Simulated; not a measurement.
# Ca wire cut from an fcc lattice along [100], 9 atoms a period: bands by functional and under strain, part 2 of 3

What gap, if any, does the Ca wire cut from an fcc lattice along [100], 9 atoms a period have, and how does it change with the functional and under strain?

DFT PBE, plane waves, PAW; relaxation of a wire's period (the session's first sound run).

So far. Step 2 (Relaxing the period): The cell's length comes to 3.962 Å with spin left out. That is -28 % against the start, more than a small adjustment.

## Step 3: The wire at its relaxed period

This step: DFT PBE, plane waves, PAW; bands of a perfect wire.

At the relaxed period the bands are computed along the axis; those that cross an energy going forward count the channels that a perfect wire would open there.

input.yaml

```yaml
crystal:
  lattice:
    - [12.3, 0.0, 0.0]
    - [0.0, 12.3, 0.0]
    - [0.0, 0.0, 3.9620000409]
  atoms:
    - { symbol: Ca, position: [0.213551594, 0.213551594, 0.0] }
    - { symbol: Ca, position: [0.213551594, 0.786448406, 0.0] }
    - { symbol: Ca, position: [0.5, 0.5, 0.0] }
    - { symbol: Ca, position: [0.786448406, 0.213551594, 0.0] }
    - { symbol: Ca, position: [0.786448406, 0.786448406, 0.0] }
    - { symbol: Ca, position: [0.225689166, 0.5, 0.5] }
    - { symbol: Ca, position: [0.5, 0.225689166, 0.5] }
    - { symbol: Ca, position: [0.5, 0.774310834, 0.5] }
    - { symbol: Ca, position: [0.774310834, 0.5, 0.5] }
kpoints:
  mp_grid: { grid: [1, 1, 21] }
  band_path: { path: ["Γ", Z], npoints: 50 }
scf:
  occupations: { method: fermi_dirac, width: 0.05 }
hamiltonian:
  xc: pbe
output:
  dos: { e_range: [-5, 4] }
  write_potential: true
  write_density: true
  volumetric_format: npy
  elf: true
```

Run with:

```sh
$ dft run input.yaml --threads 4 --pin off --max-ram 16384MiB --backend cpu --events-out ev --progress --plain --runs-dir out
```

Numbers of over 12 decimals in the logs are rounded to 6 here.

What it wrote:

```text
[...]
Crystal: 9 atoms, lattice volume = 599.411 Å³
Basis set: ecut = 420 eV, 11757 PW (Γ)
Bands: 54, of which v1, the nominal top of the filled ones, is band 45 counted from 1 (44 counted from 0)
Symmetry: 16 space group operations
[...]
k-points: 11 of 21
[...]
SCF iter   1: F=—  HF=-16348.488157 eV  |F-HF|=—  |Δ(HF+E_count)|=         —  Δρ=4.96e-3  dr2=4.14e0  ethr=1.77e-3  ⟨swp⟩=16.9  Hψ=3189  notcnv=0
[...]
SCF iter  10: F=-16348.136764 eV  HF=-16348.136764 eV  |F-HF|=3.64e-12  |Δ(HF+E_count)|=   8.30e-9  Δρ=2.73e-7  dr2=1.42e-9  ethr=1.11e-10  ⟨swp⟩=2.8  Hψ=1060  notcnv=0
SCF 1 converged in 10 iterations: F = -16348.136764 eV  dr2 = 1.42e-9
[...]
NSCF: frozen V_eff on 51 k-points
SCF converged after 10 iterations
Free energy (F): -16348.136764 eV
[...]
Internal energy: -16348.073285 eV  (E = F + TS)
E sigma→0 (E₀):  -16348.105024 eV
Entropy (-TS):   -0.063479 eV (-7.053 meV/atom)
Fermi energy:    2.401010 eV
[...]
--- Band table (eV; the first three rows and the last of 11) ---
  k-point 0: bands = [... 41 lower, 0.5290, 1.1621, 1.1621, 1.7715, 2.4472, 2.5077, 2.5163, 2.5864, ... 5 higher]
  k-point 1: bands = [... 41 lower, 0.5518, 1.1853, 1.1853, 1.7935, 2.4599, 2.5232, 2.5295, 2.5924, ... 5 higher]
  k-point 2: bands = [... 41 lower, 0.6192, 1.2539, 1.2539, 1.8583, 2.4968, 2.5680, 2.5695, 2.6099, ... 5 higher]
  k-point 10: bands = [... 41 lower, 1.9382, 2.0432, 2.1981, 2.2770, 2.5709, 2.6181, 2.6363, 2.7405, ... 5 higher]
```

The job ended after 21 s (4 threads of Arm Neoverse V1, shared host; peak memory 1.4 GiB).

In the SCF lines HF is the Harris–Foulkes energy and dr2 the Hartree energy of the density residual, in eV; the loop may stop once dr2 is under the threshold and the program's other checks hold. Hψ counts applications of the Hamiltonian.

Numbers from this step:

```yaml
energy_at_zero_smearing: -16348.1050 eV
band_gap: 0 eV
```

Electronic bands along the path, in eV, zero at the Fermi level:

```csv
point,band 42,band 43,band 44,band 45,band 46,band 47,band 48,band 49
Γ,-1.87,-1.24,-1.24,-0.63,0.05,0.11,0.12,0.19
halfway,-1.30,-0.66,-0.66,-0.09,0.28,0.33,0.33,0.34
Z,-0.56,-0.33,-0.14,-0.07,0.12,0.19,0.20,0.36
```

Valence density in the ca plane at fractional y = 0.214, with atoms of Ca within 0.2 Å of it. It is the smooth field of the valence electrons, not physical close to the nuclei.

Ten steps, logarithmic in the rise over the least value, from '0' (0.0 e/Å³) to '9' (6.3 e/Å³), each cell a mean:
```
00000000000000
00000000000000
21100000000011
76421000011356
99752111113589
99742111112589
65421111111346
11111111111111
11111111111111
11111122211111
11113577653111
11135899975211
11125789874211
11112455532111
11111111111111
11111100011111
32211111111122
87531111112467
99752111113689
98642111112578
54311000001234
00000000000000
00000000000000
00000000000000
```
Columns run along c (4.0 Å), rows up along a (12.3 Å). Atoms in or near the plane, at fractional coordinates: Ca at (0.00, 0.21), Ca at (0.00, 0.79), Ca at (0.50, 0.50).

ELF in the ca plane at fractional y = 0.214, with atoms of Ca within 0.2 Å of it. It is the smooth field of the valence electrons, not physical close to the nuclei.

Ten even steps from '_' (0.05) to '@' (0.85), each cell a mean:
```
::::--------------------::::
____..::--==++++++==--::..__
..______..==**##**--..______
%%%%++..__::++##==..__::**%%
@@@@@@++....==**--__::##@@@@
@@@@@@++__..==**--__..**@@@@
##**==..__--**##++::__..++##
______::==****##**++--..____
++++++++==----::--====++++++
%%##++::____......__..::**##
##++..__--##%%@@%%**::__::++
++--__..##@@@@@@@@@@++..__--
**--__..**@@@@@@@@%%==__..==
##**::__..==****++--____--**
####**--::________..::==**##
::::--==++++++++++++++==--::
::..____::++####**==..____..
@@@@**::__::++##==..__--%%@@
@@@@@@**....==**--__::##@@@@
@@@@%%==__..==**--__..**@@@@
**++::____--**##++..__..--++
________::++******==::______
....::----==========--::::..
::::----------------------::
```
Columns run along c (4.0 Å), rows up along a (12.3 Å). Atoms in or near the plane, at fractional coordinates: Ca at (0.00, 0.21), Ca at (0.00, 0.79), Ca at (0.50, 0.50).

Electrostatic potential energy in the ca plane at fractional y = 0.214, with atoms of Ca within 0.2 Å of it. With pseudopotentials it is smooth inside the atoms' cores, unlike the true potential.

Ten even steps from '_' (-58 eV) to '@' (5 eV), each cell a mean:
```
@@@@@@@@@@@@@@@@@@@@@@@@@@@@
@@@@@@@@@@@@@@@@@@@@@@@@@@@@
%%%%%%@@@@@@@@@@@@@@@@@@%%%%
==++##%%@@@@@@@@@@@@%%%%**++
____--**%%@@@@@@@@@@%%**::__
____==##%%@@@@@@@@@@%%**::__
++**##%%@@@@@@@@@@@@@@%%##++
%%@@@@@@@@@@@@@@@@@@@@@@@@%%
@@@@@@@@@@@@@@@@@@@@@@@@@@@@
@@@@@@@@@@%%%%%%%%%%@@@@@@@@
@@@@@@%%##**==--==**%%@@@@@@
@@@@@@%%**::______--**%%@@@@
@@@@@@%%**--..__..==##%%@@@@
@@@@@@@@%%##******##%%@@@@@@
@@@@@@@@@@@@@@@@@@@@@@@@@@@@
@@@@@@@@@@@@@@@@@@@@@@@@@@@@
%%%%%%@@@@@@@@@@@@@@@@@@%%%%
::--**%%%%@@@@@@@@@@%%##++--
____--**%%@@@@@@@@@@%%++..__
..::==##%%@@@@@@@@@@%%**--..
**##%%%%@@@@@@@@@@@@@@%%####
@@@@@@@@@@@@@@@@@@@@@@@@@@@@
@@@@@@@@@@@@@@@@@@@@@@@@@@@@
@@@@@@@@@@@@@@@@@@@@@@@@@@@@
```
Columns run along c (4.0 Å; values clipped at the 3rd and 97th percentile), rows up along a (12.3 Å). Atoms in or near the plane, at fractional coordinates: Ca at (0.00, 0.21), Ca at (0.00, 0.79), Ca at (0.50, 0.50).

Between Γ and Z the bands cross the Fermi level 2 times, so a perfect wire would conduct at least 2 G₀, with spin left out.

## Step 4: Another level of theory, k-mesh 1×1×16

This step: DFT LDA, plane waves, PAW; bands of a perfect wire at the PBE geometry.

The atoms stay at the PBE geometry and the functional changes. At fixed atoms LDA and the gradient-corrected functionals usually give like bands; this run checks that. Against the first PBE run of this kind, the mesh along the wire has 16 points against 21.

Edit input.yaml of step 3 so:

```diff
@@ -16,3 +16,3 @@
 kpoints:
-  mp_grid: { grid: [1, 1, 21] }
+  mp_grid: { grid: [1, 1, 16] }
   band_path: { path: ["Γ", Z], npoints: 50 }
@@ -21,8 +21,2 @@
 hamiltonian:
-  xc: pbe
-output:
-  dos: { e_range: [-5, 4] }
-  write_potential: true
-  write_density: true
-  volumetric_format: npy
-  elf: true
+  xc: lda
```

What it wrote:

```text
[...]
Crystal: 9 atoms, lattice volume = 599.411 Å³
Basis set: ecut = 420 eV, 11757 PW (Γ)
Bands: 54, of which v1, the nominal top of the filled ones, is band 45 counted from 1 (44 counted from 0)
Symmetry: 16 space group operations
[...]
k-points: 9 of 16
[...]
SCF iter   1: F=—  HF=-15949.187064 eV  |F-HF|=—  |Δ(HF+E_count)|=         —  Δρ=5.58e-3  dr2=3.66e0  ethr=1.77e-3  ⟨swp⟩=17.0  Hψ=2704  notcnv=0
[...]
SCF iter   9: F=-15948.873181 eV  HF=-15948.873181 eV  |F-HF|=6.54e-8  |Δ(HF+E_count)|=   3.49e-8  Δρ=1.36e-6  dr2=7.54e-8  ethr=1.11e-10  ⟨swp⟩=11.0  Hψ=1462  notcnv=0
SCF 1 converged in 9 iterations: F = -15948.873181 eV  dr2 = 7.54e-8
[...]
SCF converged after 9 iterations
Free energy (F): -15948.873181 eV
[...]
Internal energy: -15948.809712 eV  (E = F + TS)
E sigma→0 (E₀):  -15948.841447 eV
Entropy (-TS):   -0.063469 eV (-7.052 meV/atom)
Fermi energy:    2.218910 eV
[...]
--- Band table (eV; the first three rows and the last of 9) ---
  k-point 0: bands = [... 41 lower, 0.3555, 0.9832, 0.9832, 1.5961, 2.2655, 2.3062, 2.3381, 2.4158, ... 5 higher]
  k-point 1: bands = [... 41 lower, 0.3952, 1.0236, 1.0236, 1.6348, 2.2861, 2.3321, 2.3594, 2.4256, ... 5 higher]
  k-point 2: bands = [... 41 lower, 0.5115, 1.1422, 1.1422, 1.7476, 2.3444, 2.4093, 2.4199, 2.4526, ... 5 higher]
  k-point 8: bands = [... 41 lower, 1.6636, 1.8578, 2.0458, 2.1197, 2.3817, 2.4421, 2.4475, 2.5842, ... 5 higher]
```

It took 18 s on 4 threads; peak memory 1.3 GiB; 71 s of CPU time.

This step gave:

| Quantity | Value |
| --- | --- |
| energy at zero smearing | -15948.8414 eV |

Electronic bands along the path, in eV, zero at the Fermi level:

```csv
point,band 42,band 43,band 44,band 45,band 46,band 47,band 48,band 49
Γ,-1.86,-1.24,-1.24,-0.62,0.05,0.09,0.12,0.20
halfway,-1.28,-0.65,-0.65,-0.08,0.26,0.32,0.32,0.32
Z,-0.56,-0.36,-0.17,-0.10,0.16,0.22,0.23,0.37
```

Bands cross the Fermi level, as under PBE at the relaxed period.

## Step 5: Levels at the same atoms, k-mesh 1×1×16

This step: DFT PBEsol, plane waves, PAW; bands of a perfect wire at the PBE geometry.

The atoms stay at the PBE geometry and the functional changes. At fixed atoms LDA and the gradient-corrected functionals usually give like bands; this run checks that. Against the first PBE run of this kind, the mesh along the wire has 16 points against 21.

Edit input.yaml of step 4 so:

```diff
@@ -21,2 +21,2 @@
 hamiltonian:
-  xc: lda
+  xc: pbesol
```

What it wrote:

```text
[...]
Crystal: 9 atoms, lattice volume = 599.411 Å³
Basis set: ecut = 420 eV, 11757 PW (Γ)
Bands: 54, of which v1, the nominal top of the filled ones, is band 45 counted from 1 (44 counted from 0)
Symmetry: 16 space group operations
[...]
k-points: 9 of 16
[...]
--- Band table (eV; the first three rows and the last of 9) ---
  k-point 0: bands = [... 41 lower, 0.4699, 1.1020, 1.1020, 1.7094, 2.3808, 2.4477, 2.4520, 2.5276, ... 5 higher]
  k-point 1: bands = [... 41 lower, 0.5091, 1.1420, 1.1420, 1.7473, 2.4027, 2.4744, 2.4747, 2.5380, ... 5 higher]
  k-point 2: bands = [... 41 lower, 0.6240, 1.2591, 1.2591, 1.8580, 2.4649, 2.5394, 2.5542, 2.5674, ... 5 higher]
  k-point 8: bands = [... 41 lower, 1.7817, 2.0057, 2.1966, 2.2692, 2.4655, 2.5360, 2.5360, 2.7068, ... 5 higher]
[key lines of the parts left out:]
SCF converged after 9 iterations
Free energy (F): -16139.562865 eV
Fermi energy:    2.342672 eV
```

It took 18 s on 4 threads; peak memory 1.3 GiB; 71 s of CPU time.

Bands cross the Fermi level, as under PBE at the relaxed period.

## Step 6: Levels at the same atoms, cutoff 500 eV, k-mesh 1×1×16

This step: DFT r2SCAN, plane waves, PAW; bands of a perfect wire at the PBE geometry.

The atoms stay at the PBE geometry and the functional changes. r2SCAN also reads the kinetic-energy density; it often gives larger moments and wider gaps than PBE, at a higher cost. Against the first PBE run of this kind, the cutoff is 500 eV against 420 and the mesh along the wire has 16 points against 21.

Edit input.yaml of step 5 so:

```diff
@@ -21,2 +21,2 @@
 hamiltonian:
-  xc: pbesol
+  xc: r2scan
```

What it wrote:

```text
[...]
Crystal: 9 atoms, lattice volume = 599.411 Å³
Basis set: ecut = 500 eV, 15283 PW (Γ), exchange–correlation on 360×360×120 points (64 copies of the dense FFT grid, shifted against one another)
Bands: 54, of which v1, the nominal top of the filled ones, is band 45 counted from 1 (44 counted from 0)
Symmetry: 16 space group operations
[...]
k-points: 9 of 16
[...]
--- Band table (eV; the first three rows and the last of 9) ---
  k-point 0: bands = [... 41 lower, 0.4393, 1.1116, 1.1116, 1.7909, 2.5515, 2.6068, 2.6186, 2.6204, ... 5 higher]
  k-point 1: bands = [... 41 lower, 0.4800, 1.1533, 1.1533, 1.8299, 2.5762, 2.6331, 2.6334, 2.6334, ... 5 higher]
  k-point 2: bands = [... 41 lower, 0.5998, 1.2759, 1.2759, 1.9442, 2.6463, 2.6713, 2.6713, 2.7081, ... 5 higher]
  k-point 8: bands = [... 41 lower, 1.8485, 2.1653, 2.3750, 2.4683, 2.5099, 2.5811, 2.6011, 2.8416, ... 5 higher]
[key lines of the parts left out:]
SCF converged after 9 iterations
Free energy (F): -16391.196085 eV
Fermi energy:    2.481019 eV
```

The job ended after 37 s (4 threads; peak memory 2.2 GiB).

The electronic bands at the labelled points (eV, zero at the Fermi level):

| point | band 42 | band 43 | band 44 | band 45 | band 46 | band 47 | band 48 | band 49 |
| --- | --- | --- | --- | --- | --- | --- | --- | --- |
| Γ | -2.04 | -1.37 | -1.37 | -0.69 | 0.07 | 0.13 | 0.14 | 0.14 |
| halfway | -1.44 | -0.75 | -0.75 | -0.13 | 0.32 | 0.33 | 0.33 | 0.41 |
| Z | -0.63 | -0.32 | -0.11 | -0.01 | 0.03 | 0.10 | 0.12 | 0.36 |

Bands cross the Fermi level, as under PBE at the relaxed period.

(Continued in part 3 of 3.)

[Logs are printed without paths, hosts, clocks, repeated set-up lines and the standing remarks that a program may print on its own settings, such as how far it seeks lower states.]

[Hosts, paths, dates, database ids (printed as entryN), source tags and the programs' standing remarks are cut or masked in the printed files.]
